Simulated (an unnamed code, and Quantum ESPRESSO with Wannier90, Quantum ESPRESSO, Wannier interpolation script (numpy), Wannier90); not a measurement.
# 1T MoClI monolayer: Hall conductivities by two programs

Aim: run one cell of 1T MoClI monolayer through two programs and see how far the Hall conductivities agree.

Main program and level: unnamed code, and Quantum ESPRESSO with Wannier90; PBE with U = 1 eV on Mo, plane waves, spinors with spin–orbit coupling; Wannier interpolation.

Most raw output is cut from this account.

**1. Starting point**

The cell holds 3 atoms: 1 Mo, 1 Cl and 1 I. Its edges and angles: a = 3.766 Å, b = 3.766 Å, c = 16.130 Å, α = 90.0°, β = 90.0°, γ = 120.0°. own sheet built from covalent radii, 13 A of vacuum; start for a relaxation. Vacuum lies along c.

 

**2. Coarse relaxation**

The built sheet is only a guess, so atoms and in-plane cell are relaxed first, cheaply: no spin–orbit coupling and a coarse mesh. The height of the cell is held.

The input, input.yaml:

```yaml
crystal:
  lattice:
    - [3.76614, 0.0, 0.0]
    - [-1.88307, 3.261573, 0.0]
    - [0.0, 0.0, 16.13]
  atoms:
    - { symbol: Mo, position: [0.0, 0.0, 0.5128934], spin: 2.0 }
    - { symbol: Cl, position: [0.33333333, 0.66666667, 0.59047898] }
    - { symbol: I, position: [0.66666667, 0.33333333, 0.39662762] }
magnetization:
  spin_polarized: true
kpoints:
  mp_grid: { grid: [5, 5, 1] }
scf:
  occupations: { method: fermi_dirac, width: 0.05 }
  max_iter: 100
hamiltonian:
  xc: pbe
  hubbard: { sites: [{ species: Mo, l: d, u_eff: 1.0 }] }
relax:
  adjacent_minimum: "off"
  f_tol: 0.05
  max_steps: 40
  cell: { fix: [c, alpha, beta] }
```

The run is started by

```
$ dft run input.yaml --threads 4 --pin off --max-ram 10240MiB --backend cpu --events-out ev --progress --plain --runs-dir out
```

Run time: 8.9 s. Hardware: 4 threads of Arm Neoverse V2, shared host; peak memory 0.54 GiB; 31 s of CPU time.

The steps of the relaxation:

```csv
step,energy less that of the first step (eV),largest force component (eV/Å),pressure (GPa),volume (Å³)
1,0.0000,0.8027,-0.24,198.13
2,-0.0448,0.2457,0.49,197.52
3,-0.0377,0.3660,-0.51,201.06
4,-0.0533,0.0321,0.00,200.64
5*,-0.0534,0.0321,0.00,200.64
```

Relaxation steps marked * repeat the geometry before them on a plane-wave basis chosen anew for their cell, so energy and pressure can jump there. Relaxation step 3 was tried and not accepted.

The run keeps the 6 symmetry operations that it works with, so distortions that break them were not tested.

```csv
cell as run,before,after,change
a (Å),3.766,3.790,+0.6 %
b (Å),3.766,3.790,+0.6 %
```

The atoms that moved most (Å, along periodic axes as changes of fractional coordinates times the final cell, across vacuum about the mean position):

```csv
atom,dx,dy,dz,length
Mo1,0.000,0.000,-0.086,0.086
I3,0.000,0.000,0.071,0.071
Cl2,0.000,0.000,0.015,0.015
```

Final coordinates:

```xyz
3
Lattice="3.7899 0.0000 0.0000 -1.8949 3.2821 0.0000 0.0000 0.0000 16.1300" Properties=species:S:1:pos:R:3
Mo    0.0000    0.0000    8.1873
Cl    0.0000    2.1881    9.5393
I     1.8949    1.0940    6.4683
```

**3. Relaxation**

A finer mesh and a tighter force limit carry the relaxation on; a new start also renews the basis for the changed cell.

input.yaml, the sections that differ from step 2:

```yaml
crystal:
  lattice:
    - [3.7898524006, 0.0, 0.0]
    - [-1.8949262003, 3.2821084555, 0.0]
    - [0.0, 0.0, 16.13]
  atoms:
    - { symbol: Mo, position: [0.0, 0.0, 0.5075826819], spin: 2.0 }
    - { symbol: Cl, position: [0.3333333333, 0.6666666667, 0.591404127] }
    - { symbol: I, position: [0.6666666667, 0.3333333333, 0.4010131911] }
kpoints:
  mp_grid: { grid: [7, 7, 1] }
relax:
  adjacent_minimum: "off"
  f_tol: 0.01
  max_steps: 60
  cell: { fix: [c, alpha, beta] }
# magnetization, scf, hamiltonian: as in step 2
```

Run time: 14 s. Hardware: 4 threads; peak memory 0.55 GiB.

The steps of the relaxation:

```csv
step,energy less that of the first step (eV),largest force component (eV/Å),pressure (GPa),volume (Å³)
1,0.0000,0.1103,0.05,200.64
2,-0.0018,0.0482,0.14,202.28
3,0.0006,0.1644,-0.20,203.98
4,-0.0023,0.0130,0.01,203.24
5,-0.0023,0.0048,0.00,203.49
6*,-0.0024,0.0048,0.00,203.49
```

Relaxation steps marked * repeat the geometry before them on a plane-wave basis chosen anew for their cell, so energy and pressure can jump there. Relaxation step 3 was tried and not accepted.

Forces are held to the 6 operations that the run works with; a distortion that breaks them can't arise in this run.

```csv
cell as run,before,after,change
a (Å),3.790,3.817,+0.7 %
b (Å),3.790,3.817,+0.7 %
```

The atoms that moved most (Å, along periodic axes as changes of fractional coordinates times the final cell, across vacuum about the mean position):

```csv
atom,dx,dy,dz,length
I3,0.000,0.000,0.023,0.023
Cl2,0.000,0.000,-0.012,0.012
Mo1,0.000,0.000,-0.011,0.011
```

The relaxed structure:

```
Mo Cl I
1.0
     3.81672    0.00000    0.00000
    -1.90836    3.30538    0.00000
     0.00000    0.00000   16.13000
Mo Cl I
1 1 1
Direct
  0.00000 0.00000 0.50690
  0.33333 0.66667 0.59065
  0.66667 0.33333 0.40245
```

The relaxations use PAW potentials, the runs below norm-conserving ones.

**4. Self-consistent run, the unnamed code**

Without spin–orbit coupling the anomalous Hall conductivity of a collinear magnet vanishes, so the run uses two-component states. It also sets the energy scale for the windows of the Wannier step. With the coupling on, the direction of the moments lowers the symmetry and decides which components may be finite. A path through the zone is solved too, as a test for the model.

Starting order: parallel moments, majority spin along (0.00, 0.00, 1.00).

The input, input.yaml:

```yaml
crystal:
  lattice:
    - [3.8167240952, 0.0, 0.0]
    - [-1.9083620476, 3.3053800257, 0.0]
    - [0.0, 0.0, 16.13]
  atoms:
    - { symbol: Mo, position: [0.0, 0.0, 0.5069020205], spin: 2.0, spin_axis: [0.0, 0.0, 1.0] }
    - { symbol: Cl, position: [0.3333333333, 0.6666666667, 0.59064569] }
    - { symbol: I, position: [0.6666666667, 0.3333333333, 0.4024522895] }
kpoints:
  mp_grid: { grid: [6, 6, 1] }
  band_path:
    path:
      - [0.0, 0.0, 0.0]
      - [0.5, 0.0, 0.0]
      - [0.3333333333, 0.3333333333, 0.0]
      - [0.0, 0.0, 0.0]
    npoints: 15
scf:
  occupations: { method: fermi_dirac, width: 0.05 }
  n_extra_bands: 10
  max_iter: 120
hamiltonian:
  xc: pbe
  pseudopotentials: { kind: nc_fr }
  hubbard: { sites: [{ species: Mo, l: d, u_eff: 1.0 }] }
magnetization:
  noncollinear: true
  spin_orbit: true
basis:
  ecutwfc: 870.0
output:
  write_bands: true
  eigenvalues: true
checkpoint:
  write: ck
```

It took 63 s on 4 threads; peak memory 2.5 GiB; 4.2 min of CPU time.

Numbers from this step:

| Property | Result |
| --- | --- |
| Fermi energy | 1.231 eV |
| magnetization | 1.998 μB |

The run ends ferromagnetic, in the typed pattern.

The cutoff lies under the one recommended for these potentials, to save time; total energies need not be converged at it.

**5. Topological invariants**

The run restarts from the converged density, follows the filled states over planes of the zone, and reads parities where the symmetry of the state allows it.

input.yaml, the sections that differ from step 4:

```yaml
kpoints:
  mp_grid: { grid: [6, 6, 1] }
checkpoint:
  read: ck
output:
  topological_invariants: true
# crystal, scf, hamiltonian, magnetization, basis: as in step 4
```

Wall time 66 s (4 threads); peak memory 4.1 GiB; 4.1 min of CPU time.

Planes of the zone:

```csv
normal,place,result
b3,centre,Chern number 1
```

A finite Chern number means a quantised Hall conductance where the Fermi energy lies in the gap. But these bands overlap the next ones in energy by 0.87 eV, so the system conducts: the index belongs to the lowest 28 bands, and no quantised response follows.

**6. Overlaps and projections**

The dense sums are done on a tight-binding model made from this coarse mesh. The frozen window covers the Fermi energy, where the model has to be best; the outer window reaches high to give the trial orbitals states to project on.

Trial orbitals: Mo 5s, Mo 4d, Cl 3s, Cl 3p, I 5s and I 5p (28 spinor functions). The windows are counted from the Fermi energy of the run before: outer to 10.0 eV above it, frozen to 1.9 eV.

input.yaml, the sections that differ from step 5:

```yaml
checkpoint:
  read: ck
  post_process_only: true
output:
  wannier:
    kmesh: [4, 4, 1]
    projections:
      - { species: Mo, l: s, shell: 5 }
      - { species: Mo, l: d, shell: 4 }
      - { species: Cl, l: s, shell: 3 }
      - { species: Cl, l: p, shell: 3 }
      - { species: I, l: s, shell: 5 }
      - { species: I, l: p, shell: 5 }
    seedname: w
    disentanglement:
      window: [-16.18, 11.23]
      frozen_window: [-16.18, 3.17]
      conv_tol: 1.0e-07
      mix: 0.5
    minimise: true
    conv_tol: 1.0e-05
    max_iter: 1500
    write_tb: true
    ahc: { kmesh: [16, 16, 1], sigma_tolerance_s_per_cm: 25.0 }
# crystal, kpoints, scf, hamiltonian, magnetization, basis: as in step 5
```

The job ended after 87 s (4 threads; peak memory 2.4 GiB; 5.7 min of CPU time).

Numbers from this step:

* gauge-invariant spread: 35.06 Å²
* total spread: 40.93 Å²
* line searches of the spread: 56
* subspace iterations: 148
* mean miss of frozen states between mesh points: 0.008543 eV

The run warns that some states missed the solver's threshold; the test on the path below shows whether that reached the model.

**7. Berry-phase sums**

Now the model is summed over the zone. Several meshes show the convergence; the finer ones use the symmetry of the state to skip equivalent points.

A script picks the subspace from the projections, lowers the spread by a short descent, and takes spin and orbital operators from the orthonormalised projections. Pairs of states closer than 0.02 eV are damped in the spin and orbital sums (the key broadening serves the optics alone). Meshes are rounded to multiples of the Wannier mesh, and the results are averaged over the point group, which imposes its zeros and equalities. The tops of the windows are set anew from the energies on the Wannier mesh. The cell holds 16.1 Å along the normal, vacuum included. Logs give S/cm of that cell; tables and results give the sheet's conductance, and components with a current or field along the normal have no meaning. The axis is that of the majority spin, which the programs print as a positive magnetization.

The input, berry.in:

```
seed = w
model = projections
fermi_energy = 1.23077
temperature = 300
threads = 4
electrons = 20
moments = 0.000 -0.000 1.391  0.000 -0.000 0.060  0.000 -0.000 0.016
meshes = 48 48 1  104 104 1  160 160 1
reduce_mesh = true
outer_window = -16.18 10.91
frozen_window = -16.18 3.42
subspace_iterations = 15
spread_steps = 150
start = atomic
broadening = 0.05
plane = -0.5 -0.5 -0.0  1 0 0  0 1 0
plane_points = 61
node_window = 0.2
node_mesh = 14
tight_binding_limit = true
bands_file = bands.tsv
path = 0 0 0  0.5 0 0  0.33333333 0.33333333 0  0 0 0
check_window = 1.5
```

The run is started by

```
$ python berry.py berry.in
```

Elapsed: 8.2 s, on 4 threads; peak memory 0.14 GiB.

The model follows the run's bands within 1.5 eV of the Fermi energy to 20 meV r.m.s. and 76 meV at worst, inside the 50 and 400 meV that were set as limits.

On the meshes from coarse to fine the Hall conductance at 300 K reads -0.367, -0.371 and -0.373 e²/h. The last step changes it by under 1 %, so at the Fermi energy the sum has settled for this model.

On the meshes from coarse to fine the spin Hall component z:xy at 300 K reads -0.176, -0.177 and -0.178 (hbar/e) e²/h. The last step changes it by under 1 %, so at the Fermi energy the sum has settled for this model.

T = 300 K, mesh [160, 160, 1]. The anomalous Hall conductivity, xy by shift of the Fermi energy, zero at the neutral filling:

```csv
shift of the Fermi energy (eV),"anomalous Hall conductivity, xy (e²/h)"
-1.50,0.183
-1.35,0.572
-1.20,0.115
-1.05,0.155
-0.95,0.007
-0.80,-0.003
-0.65,-0.009
-0.50,-0.02
-0.35,-0.278
-0.20,-0.134
-0.05,-0.441
0.00,-0.373
0.05,-0.319
0.20,-0.343
0.35,-0.508
0.50,-0.505
0.65,-1.09
0.80,-0.06
0.95,0.016
1.05,-0.944
1.20,-0.177
1.35,-0.082
1.50,0.416
```

T = 300 K, mesh [160, 160, 1]. Spin Hall conductivity, z:xy against shift of the Fermi energy, zero at the neutral filling:

```csv
shift of the Fermi energy (eV),"spin Hall conductivity, z:xy ((hbar/e) e²/h)"
-1.50,-0.087
-1.40,-0.21
-1.35,-0.288
-1.25,-0.13
-1.20,-0.077
-1.10,-0.184
-1.00,-0.02
-0.95,-0.002
-0.85,0.001
-0.75,-0.002
-0.70,-0.004
-0.60,-0.007
-0.55,-0.008
-0.45,-0.032
-0.35,-0.137
-0.30,-0.122
-0.20,-0.07
-0.10,-0.195
-0.05,-0.209
0.00,-0.178
0.05,-0.154
0.10,-0.147
0.20,-0.169
0.30,-0.224
0.35,-0.254
0.45,-0.277
0.55,-0.313
0.60,-0.46
0.70,-0.624
0.75,-0.627
0.85,-1.03
0.95,-0.436
1.00,-0.052
1.10,0.395
1.20,0.146
1.25,-0.06
1.35,-0.128
1.40,-0.069
1.50,0.019
```

**8. SCF on spinors, Quantum ESPRESSO**

The second program starts from the same cell and the same pattern of moments (typed as fractions of the valence charge, somewhat larger).

Starting order: parallel moments, majority spin along (0.00, 0.00, 1.00).

The input, scf.in:

```
&control
  calculation = 'scf', prefix = 'w', outdir = './tmp', pseudo_dir = './pseudo'
/
&system
  ibrav = 0, nat = 3, ntyp = 3
  ecutwfc = 68
  occupations = 'smearing', smearing = 'fd', degauss = 0.003675
  nbnd = 39
  noncolin = .true., lspinorb = .true.
  starting_magnetization(1) = 0.214, angle1(1) = 0.0000, angle2(1) = 0.0000
/
&electrons
  conv_thr = 1e-09, mixing_beta = 0.4, mixing_mode = 'plain', electron_maxstep = 100
/
CELL_PARAMETERS angstrom
 3.81672410 0.00000000 0.00000000
 -1.90836205 3.30538003 -0.00000000
 0.00000000 -0.00000000 16.13000000
ATOMIC_SPECIES
 Mo 1.0 Mo.upf
 Cl 1.0 Cl.upf
 I 1.0 I.upf
ATOMIC_POSITIONS crystal
 Mo -0.00000000 -0.00000000 0.50690202
 Cl 0.33333333 0.66666667 0.59064569
 I 0.66666667 0.33333333 0.40245229
K_POINTS automatic
 6 6 1 0 0 0
HUBBARD ortho-atomic
 U Mo-4d 1.0
```

The run is started by

```
$ OMP_NUM_THREADS=1 mpirun -n 4 pw.x -nk 4 -in scf.in > scf.out
```

Numbers from this step:

* Fermi energy: 1.239 eV
* magnetization: 0, 0, 2 μB
* absolute magnetization: 2.07 μB

The run ends ferromagnetic, in the typed pattern.

**9. States on the Wannier mesh**

This interface needs every point of a uniform mesh, without symmetry, and many empty states for the outer window.

The input, nscf.in:

```
&control
  calculation = 'nscf', prefix = 'w', outdir = './tmp', pseudo_dir = './pseudo', verbosity = 'low'
/
&system
  ibrav = 0, nat = 3, ntyp = 3
  ecutwfc = 68
  occupations = 'smearing', smearing = 'fd', degauss = 0.003675
  nbnd = 102
  noncolin = .true., lspinorb = .true.
  starting_magnetization(1) = 0.214, angle1(1) = 0.0000, angle2(1) = 0.0000
  nosym = .true., noinv = .true.
/
&electrons
  conv_thr = 1e-09, mixing_beta = 0.4, mixing_mode = 'plain', electron_maxstep = 100, diago_full_acc = .true.
/
CELL_PARAMETERS angstrom
 3.81672410 0.00000000 0.00000000
 -1.90836205 3.30538003 -0.00000000
 0.00000000 -0.00000000 16.13000000
ATOMIC_SPECIES
 Mo 1.0 Mo.upf
 Cl 1.0 Cl.upf
 I 1.0 I.upf
ATOMIC_POSITIONS crystal
 Mo -0.00000000 -0.00000000 0.50690202
 Cl 0.33333333 0.66666667 0.59064569
 I 0.66666667 0.33333333 0.40245229
K_POINTS crystal
16
 0.0000000000 0.0000000000 0.0000000000 0.06250000
 0.0000000000 0.2500000000 0.0000000000 0.06250000
 0.0000000000 0.5000000000 0.0000000000 0.06250000
 ... (the rest of the uniform mesh)
HUBBARD ortho-atomic
 U Mo-4d 1.0
```

The run is started by

```
$ OMP_NUM_THREADS=1 mpirun -n 4 pw.x -nk 4 -in nscf.in > nscf.out
```

Hardware: 4 MPI ranks.

**10. Overlaps, projections and spin matrices**

Overlaps between neighbouring points give spreads and the position operator; the spin matrices serve the spin current.

The input, pw2wan.in:

```
&inputpp
  outdir = './tmp', prefix = 'w', seedname = 'w'
  write_mmn = .true., write_amn = .true., write_spn = .true., spn_formatted = .true.
/
```

The run is started by

```
$ OMP_NUM_THREADS=1 mpirun -n 4 pw2wannier90.x -in pw2wan.in > pw2wannier90.out
```

(Continued in part 2 of 2.)

[Logs and program files are shortened in this print: banners, set-up blocks, solver, clock and traceback lines can be left out without a mark of their own.]

[Logs are printed without paths, hosts, clocks, repeated set-up lines and the standing remarks that a program may print on its own settings, such as how far it seeks lower states.]

[Hosts, paths, dates, database ids (printed as entryN), source tags and the programs' standing remarks are cut or masked in the printed files.]

[Where a cell is said to come from a database of computed structures, the database is the Materials Project.]

[Lattice constants of own cells that a recipe calls measured were typed without a cited source.]

[This study's Quantum ESPRESSO runs used version 7.5.]
